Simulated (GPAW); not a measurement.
# VGe2N4 monolayer: work function by functional and basis

How far do functional and basis move the work function of VGe2N4 monolayer?

Method: GPAW, PAW setups; layer in a repeated cell with vacuum, relaxation of atoms and in-plane cell, in the first sound run; inputs show where later runs differ, in GPAW 26.7.0.

## (1) The structure

The cell holds 7 atoms: 4 N, 2 Ge and 1 V. Cell: a = 3.020 Å, b = 3.020 Å, c = 25.076 Å, α = 90.0°, β = 90.0°, γ = 120.0°. Vacuum lies along c.

Coordinates:

```cif
data_structure
_symmetry_space_group_name_H-M 'P 1'
_symmetry_Int_Tables_number 1
_cell_length_a 3.0200
_cell_length_b 3.0200
_cell_length_c 25.0758
_cell_angle_alpha 90.000
_cell_angle_beta 90.000
_cell_angle_gamma 120.000
_cell_volume 198.06
loop_
_atom_site_label
_atom_site_type_symbol
_atom_site_fract_x
_atom_site_fract_y
_atom_site_fract_z
_atom_site_occupancy
N1 N 0.00000 0.00000 0.35891 1
Ge2 Ge 0.33333 0.66667 0.38235 1
N3 N 0.33333 0.66667 0.45573 1
V4 V 0.00000 0.00000 0.50000 1
N5 N 0.33333 0.66667 0.54427 1
Ge6 Ge 0.33333 0.66667 0.61765 1
N7 N 0.00000 0.00000 0.64109 1
```

## (2) Relaxing the atoms

Forces are removed first; all later runs use this geometry.

Contents of run.py:

```python
import json
import numpy as np
from ase import Atoms
from ase.filters import FrechetCellFilter
from ase.optimize import BFGS
from gpaw import GPAW, PW

slab = Atoms(
    ['N', 'Ge', 'N', 'V', 'N', 'Ge', 'N'],
    positions=[
        [0.00000, 0.00000, 9.00000],
        [-0.00000, 1.74360, 9.58776],
        [-0.00000, 1.74360, 11.42776],
        [0.00000, 0.00000, 12.53788],
        [-0.00000, 1.74360, 13.64799],
        [-0.00000, 1.74360, 15.48799],
        [0.00000, 0.00000, 16.07576]],
    cell=[[3.02, 0.0, 0.0], [-1.51, 2.6154, 0.0], [0.0, 0.0, 25.0758]],
    pbc=[True, True, True],
    magmoms=[0.0, 0.0, 0.0, 1.0, 0.0, 0.0, 0.0])

slab.calc = GPAW(mode=PW(600), xc='PBE', kpts={'size': (12, 12, 1), 'gamma': True},
                 occupations={'name': 'fermi-dirac', 'width': 0.05}, nbands='200%',
                 convergence={'density': 1e-05}, maxiter=200,
                 symmetry={'tolerance': 1e-3}, txt='slab.txt')
result = {}
# The in-plane cell is free; stress needs a cell that repeats along all three vectors
path = []
opt = BFGS(FrechetCellFilter(slab, mask=[1, 1, 0, 0, 0, 1]), maxstep=0.2)
opt.attach(lambda: path.append((slab.get_potential_energy(), slab.positions.tolist(), slab.get_forces().tolist())))
result['relaxed'] = bool(opt.run(fmax=0.02, steps=45))
result['path'] = path
result['cell'] = slab.cell.tolist()
print('in-plane lattice', slab.cell.cellpar().round(4)[[0, 1, 5]])
energy = slab.get_potential_energy()
fermi = slab.calc.get_fermi_level()
v = slab.calc.get_electrostatic_potential().mean((0, 1)) - fermi
n = slab.calc.get_pseudo_density().mean((0, 1))
L = slab.cell[2, 2]
z = np.arange(len(v)) * L / len(v)
low, high = slab.positions[:, 2].min(), slab.positions[:, 2].max()
below, above = np.interp([low - 6.8, high + 6.8], z, v)
slopes = [np.interp(x, z, np.gradient(v, z)) for x in (low - 6.8, high + 6.8)]
eps = np.array([[slab.calc.get_eigenvalues(k, s) for k in range(len(slab.calc.get_ibz_k_points()))]
                for s in range(slab.calc.get_number_of_spins())]) - fermi
top, bottom = eps[eps < 0].max(), eps[eps > 0].min()
dipole = slab.get_dipole_moment()[2]
print(f'energy {energy:.4f} eV, Fermi level {fermi:.4f} eV, dipole {dipole:.5f} e A')
print(f'potential 6.8 A off the faces, from the Fermi level: lower {below:.4f} eV, upper {above:.4f} eV')
print(f'slope of the potential there: lower {slopes[0]:.5f}, upper {slopes[1]:.5f} eV/A')
print(f'nearest levels on the mesh: {top:.4f} and {bottom:.4f} eV')
print('magnetic moment', round(slab.get_magnetic_moment(), 3))
result.update(energy=energy, fermi=fermi, dipole=dipole, below=below, above=above, slopes=slopes, edges=[top, bottom],
              z=z.tolist(), v=v.tolist(), n=n.tolist(), positions=slab.positions.tolist(),
              forces=slab.get_forces(apply_constraint=False).tolist(), moments=slab.get_magnetic_moments().tolist())
json.dump(result, open('result.json', 'w'))
```

Run with:

```sh
$ OMP_NUM_THREADS=1 OPENBLAS_NUM_THREADS=1 python run.py
```

What it wrote:

```text
Step          Energy          fmax
BFGS:    0      -51.801901        0.802044
BFGS:    1      -51.823824        0.762200
BFGS:    2      -51.887114        0.866490
BFGS:    3      -51.906078        0.980621
BFGS:    4      -51.914354        0.659946
BFGS:    5      -51.915614        0.173877
BFGS:    6      -51.913935        0.084410
BFGS:    7      -51.913267        0.052934
BFGS:    8      -51.912658        0.039066
BFGS:    9      -51.911415        0.044975
BFGS:   10      -51.907983        0.043218
BFGS:   11      -51.906911        0.021740
BFGS:   12      -51.906764        0.006060
in-plane lattice [  2.973   2.973 120.   ]
energy -51.9042 eV, Fermi level -0.2190 eV, dipole 0.00068 e A
potential 6.8 A off the faces, from the Fermi level: lower 5.9515 eV, upper 5.9548 eV
slope of the potential there: lower -0.00129, upper -0.00035 eV/A
nearest levels on the mesh: -0.0454 and 0.1469 eV
magnetic moment 0.97
```

It took 31 min on 1 thread of Intel Xeon Platinum 8559C (Emerald Rapids), shared host; peak memory 1 GiB.

This step gave:

- dipole along the normal: 6.85e-4 e·Å
- levels nearest the Fermi level on the mesh: -0.04539, 0.1469 eV from the Fermi level
- site moments: 0.001706, 0.005343, -0.02893, 0.9071, -0.02893, 0.005343, 0.001706 μB
- sum of the site moments: 0.8634 μB

The electrostatic potential energy of an electron (without an applied field's), less the Fermi level, planar mean oscillates, so the rows of the table below give means over windows of 1.13 Å about each position, cut where the curve ends. Its maxima inside the range that stand out by 2 % of the span (Å: eV): 10.7: 0.710, 11.8: -6.92, 13.2: -6.92, 14.4: 0.715. Its minima: 9.5: -23.2, 11.4: -12.0, 12.5: -17.7, 13.7: -12.0, 15.6: -23.2.

Electrostatic potential energy of an electron (without an applied field's), less the Fermi level, planar mean against z; means over each step:

| z (Å) | electrostatic potential energy of an electron (without an applied field's), less the Fermi level, planar mean (eV) |
| --- | --- |
| 0.56 | 5.95 |
| 1.69 | 5.95 |
| 2.82 | 5.95 |
| 3.95 | 5.95 |
| 5.08 | 5.95 |
| 6.21 | 5.93 |
| 7.34 | 5.53 |
| 8.47 | -6.80 |
| 9.60 | -17.5 |
| 10.73 | -2.30 |
| 11.86 | -10.5 |
| 12.99 | -11.7 |
| 14.12 | -3.84 |
| 15.25 | -14.2 |
| 16.38 | -11.3 |
| 17.52 | 5.09 |
| 18.64 | 5.93 |
| 19.77 | 5.95 |
| 20.90 | 5.95 |
| 22.04 | 5.95 |
| 23.16 | 5.95 |
| 24.29 | 5.95 |

Pseudo valence density, planar mean against z:

z (Å), pseudo valence density, planar mean (e/Å³) and a bar:
```
      6.0       0.00 
      6.5       0.00 
      7.0       0.00 
      7.5       0.03 
      8.0       0.14 ##
      8.5       0.60 ##########
      9.0       0.87 ##############
      9.5       0.20 ###
     10.0       0.31 #####
     10.5       0.23 ####
     11.0       0.48 ########
     11.5       0.74 ############
     12.0       0.72 ###########
     12.5       1.88 ##############################
     13.0       0.85 ##############
     13.5       0.73 ############
     14.0       0.54 #########
     14.5       0.24 ####
     15.0       0.29 #####
     15.5       0.14 ##
     16.0       0.83 #############
     16.5       0.68 ###########
     17.0       0.19 ###
     17.5       0.03 #
     18.0       0.01 
     18.5       0.00 
     19.0       0.00 
     19.5       0.00
```

Site moment by atom:

| atom | site moment (μB) |
| --- | --- |
| N1 | 0.002 |
| Ge2 | 0.005 |
| N3 | -0.029 |
| V4 | 0.907 |
| N5 | -0.029 |
| Ge6 | 0.005 |
| N7 | 0.002 |

The relaxation lowered the energy of the cell by 0.104 eV (energies extrapolated to zero smearing; the optimiser's log prints free energies). The largest force left on a free atom is 0.0061 eV/Å.

## (3) The slab's potential

With the geometry fixed, the planar mean of the potential gives the vacuum level on each side.

This step: GPAW, PAW setups; slab in vacuum (GPAW 26.7.0).

The cell differs from the one that the last finished run ended in (c 25.076 → 25.437 Å).

Changes to run.py since step 2:

```diff
@@ -3,4 +3,2 @@
 from ase import Atoms
-from ase.filters import FrechetCellFilter
-from ase.optimize import BFGS
 from gpaw import GPAW, PW
@@ -11,25 +9,18 @@
         [0.00000, 0.00000, 9.00000],
-        [-0.00000, 1.74360, 9.58776],
-        [-0.00000, 1.74360, 11.42776],
-        [0.00000, 0.00000, 12.53788],
-        [-0.00000, 1.74360, 13.64799],
-        [-0.00000, 1.74360, 15.48799],
-        [0.00000, 0.00000, 16.07576]],
-    cell=[[3.02, 0.0, 0.0], [-1.51, 2.6154, 0.0], [0.0, 0.0, 25.0758]],
-    pbc=[True, True, True],
+        [0.00000, 1.71646, 9.68067],
+        [0.00000, 1.71646, 11.57415],
+        [0.00000, 0.00000, 12.71850],
+        [0.00000, 1.71646, 13.86285],
+        [0.00000, 1.71646, 15.75633],
+        [0.00000, 0.00000, 16.43701]],
+    cell=[[2.97299, -0.0, 0.0], [-1.48649, 2.57469, 0.0], [0.0, 0.0, 25.437]],
+    pbc=[True, True, False],
     magmoms=[0.0, 0.0, 0.0, 1.0, 0.0, 0.0, 0.0])
 
-slab.calc = GPAW(mode=PW(600), xc='PBE', kpts={'size': (12, 12, 1), 'gamma': True},
+slab.calc = GPAW(mode=PW(500), xc='PBE', kpts={'size': (12, 12, 1), 'gamma': True},
                  occupations={'name': 'fermi-dirac', 'width': 0.05}, nbands='200%',
                  convergence={'density': 1e-05}, maxiter=200,
+                 poissonsolver={'dipolelayer': 'xy'},
                  symmetry={'tolerance': 1e-3}, txt='slab.txt')
 result = {}
-# The in-plane cell is free; stress needs a cell that repeats along all three vectors
-path = []
-opt = BFGS(FrechetCellFilter(slab, mask=[1, 1, 0, 0, 0, 1]), maxstep=0.2)
-opt.attach(lambda: path.append((slab.get_potential_energy(), slab.positions.tolist(), slab.get_forces().tolist())))
-result['relaxed'] = bool(opt.run(fmax=0.02, steps=45))
-result['path'] = path
-result['cell'] = slab.cell.tolist()
-print('in-plane lattice', slab.cell.cellpar().round(4)[[0, 1, 5]])
 energy = slab.get_potential_energy()
```

What it wrote:

```text
energy -50.2505 eV, Fermi level -0.2757 eV, dipole 0.00163 e A
potential 6.8 A off the faces, from the Fermi level: lower 5.9303 eV, upper 5.9291 eV
slope of the potential there: lower -0.00112, upper 0.00112 eV/A
nearest levels on the mesh: -0.0443 and 0.1449 eV
magnetic moment 0.97
```

The job ended after 1.8 min (1 thread; peak memory 0.38 GiB).

This step gave:

```yaml
dipole_along_the_normal: 0.001633 e·Å
levels_nearest_the_fermi_level_on_the_mesh: -0.04427, 0.1449 eV from the Fermi level
upper_work_function: 5.929 eV
lower_work_function: 5.930 eV
site_moments: 0.001657, 0.005364, -0.02856, 0.9060, -0.02856, 0.005364, 0.001657 μB
sum_of_the_site_moments: 0.8629 μB
```

The electrostatic potential energy of an electron (without an applied field's), less the Fermi level, planar mean oscillates, so the rows of the table below give means over windows of 1.13 Å about each position, cut where the curve ends. Its maxima inside the range that stand out by 2 % of the span (Å: eV): 10.8: 0.663, 12.0: -6.98, 13.5: -6.98, 14.6: 0.663. Its minima: 9.6: -23.2, 11.6: -12.0, 12.7: -17.7, 13.8: -12.0, 15.8: -23.2.

The electrostatic potential energy of an electron (without an applied field's), less the Fermi level, planar mean by z; means over each step:

```
z (Å)  electrostatic potential energy of an electron (without an applied field's), less the Fermi level, planar mean (eV)
 0.56                                                                                                                5.93
 1.69                                                                                                                5.93
 2.82                                                                                                                5.93
 3.95                                                                                                                5.93
 5.08                                                                                                                5.93
 6.21                                                                                                                5.92
 7.34                                                                                                                5.69
 8.47                                                                                                               -2.98
 9.60                                                                                                               -19.4
10.73                                                                                                               -2.24
11.86                                                                                                               -9.35
12.99                                                                                                               -12.7
14.12                                                                                                               -5.29
15.25                                                                                                               -10.8
16.38                                                                                                               -15.2
17.52                                                                                                                4.33
18.64                                                                                                                5.88
19.77                                                                                                                5.92
20.90                                                                                                                5.93
22.04                                                                                                                5.93
23.16                                                                                                                5.93
24.29                                                                                                                5.93
```

The pseudo valence density, planar mean by z:

```
z (Å)  pseudo valence density, planar mean (e/Å³)
    6                                      9.9e-5
    7                                     0.00260
    8                                      0.0795
    9                                       0.843
   10                                       0.286
   11                                       0.345
   12                                       0.665
   13                                        1.30
   14                                       0.659
   15                                       0.244
   16                                       0.567
   17                                       0.328
   18                                      0.0114
   19                                      4.1e-4
   20                                      2.1e-5
```

Force by atom:

```csv
atom,x (eV/Å),y (eV/Å),z (eV/Å),size
N1,0.0000,0.0000,-0.0204,0.0204
Ge2,0.0000,0.0000,0.0667,0.0667
N3,0.0000,0.0000,-0.0557,0.0557
V4,0.0000,0.0000,0.0000,0.0000
N5,0.0000,0.0000,0.0557,0.0557
Ge6,0.0000,0.0000,-0.0667,0.0667
N7,0.0000,0.0000,0.0204,0.0204
```

The potential is flat to 0.001 eV/Å where it is read, so the vacuum is wide enough.

## (4) Self-consistent run: xc = "RPBE"

The same geometry under RPBE, to see how far the functional moves the levels against the vacuum.

Changes to run.py since step 3:

```diff
@@ -19,3 +19,3 @@
 
-slab.calc = GPAW(mode=PW(500), xc='PBE', kpts={'size': (12, 12, 1), 'gamma': True},
+slab.calc = GPAW(mode=PW(500), xc='RPBE', kpts={'size': (12, 12, 1), 'gamma': True},
                  occupations={'name': 'fermi-dirac', 'width': 0.05}, nbands='200%',
```

What it wrote:

```text
energy -47.3673 eV, Fermi level -0.1132 eV, dipole 0.00163 e A
potential 6.8 A off the faces, from the Fermi level: lower 5.7625 eV, upper 5.7613 eV
slope of the potential there: lower -0.00110, upper 0.00110 eV/A
nearest levels on the mesh: -0.0971 and 0.1961 eV
magnetic moment 0.988
```

The job ended after 1.8 min (1 thread; peak memory 0.38 GiB).

Numbers from this step:

```
dipole along the normal                    : 0.001627 e·Å
levels nearest the Fermi level on the mesh : -0.09711, 0.1961 eV from the Fermi level
upper work function                        : 5.761 eV
lower work function                        : 5.762 eV
site moments                               : 0.001531, 0.005581, -0.03297, 0.9380, -0.03297, 0.005581, 0.001531 μB
sum of the site moments                    : 0.8863 μB
```

The electrostatic potential energy of an electron (without an applied field's), less the Fermi level, planar mean oscillates, so the rows of the table below give means over windows of 1.13 Å about each position, cut where the curve ends. Its maxima inside the range that stand out by 2 % of the span (Å: eV): 10.8: 0.510, 12.0: -7.13, 13.5: -7.13, 14.6: 0.510. Its minima: 9.6: -23.4, 11.6: -12.2, 12.7: -17.8, 13.8: -12.2, 15.8: -23.4.

The electrostatic potential energy of an electron (without an applied field's), less the Fermi level, planar mean by z; means over each step:

z (Å), electrostatic potential energy of an electron (without an applied field's), less the Fermi level, planar mean (eV) and a bar from the least value:
```
     0.56        5.8 ##############################
     1.69        5.8 ##############################
     2.82        5.8 ##############################
     3.95        5.8 ##############################
     5.08        5.8 ##############################
     6.21        5.7 ##############################
     7.34        5.5 ##############################
     8.47       -3.1 ###################
     9.60      -19.6 
    10.73       -2.4 ####################
    11.86       -9.5 ############
    12.99      -12.9 ########
    14.12       -5.4 #################
    15.25      -10.9 ##########
    16.38      -15.3 #####
    17.52        4.2 ############################
    18.64        5.7 ##############################
    19.77        5.8 ##############################
    20.90        5.8 ##############################
    22.04        5.8 ##############################
    23.16        5.8 ##############################
    24.29        5.8 ##############################
```

The pseudo valence density, planar mean by z:

z (Å), pseudo valence density, planar mean (e/Å³) and a bar:
```
        6       0.00 
        7       0.00 
        8       0.08 ##
        9       0.84 ###################
       10       0.29 #######
       11       0.35 ########
       12       0.66 ###############
       13       1.30 ##############################
       14       0.66 ###############
       15       0.24 ######
       16       0.57 #############
       17       0.33 ########
       18       0.01 
       19       0.00 
       20       0.00
```

Force by atom:

```csv
atom,x (eV/Å),y (eV/Å),z (eV/Å),size
N1,0.000,0.000,-0.240,0.240
Ge2,0.000,0.000,0.089,0.089
N3,0.000,0.000,-0.190,0.190
V4,0.000,0.000,0.000,0.000
N5,0.000,0.000,0.190,0.190
Ge6,0.000,0.000,-0.089,0.089
N7,0.000,0.000,0.240,0.240
```

The upper face's work function is 5.761 eV, against 5.929 eV in the first plane-wave PBE run at this geometry.

(Continued in part 2 of 2.)

[Logs are printed without paths, hosts, clocks, repeated set-up lines and the standing remarks that a program may print on its own settings, such as how far it seeks lower states.]

[Hosts, paths, dates, database ids (printed as entryN), source tags and the programs' standing remarks are cut or masked in the printed files.]
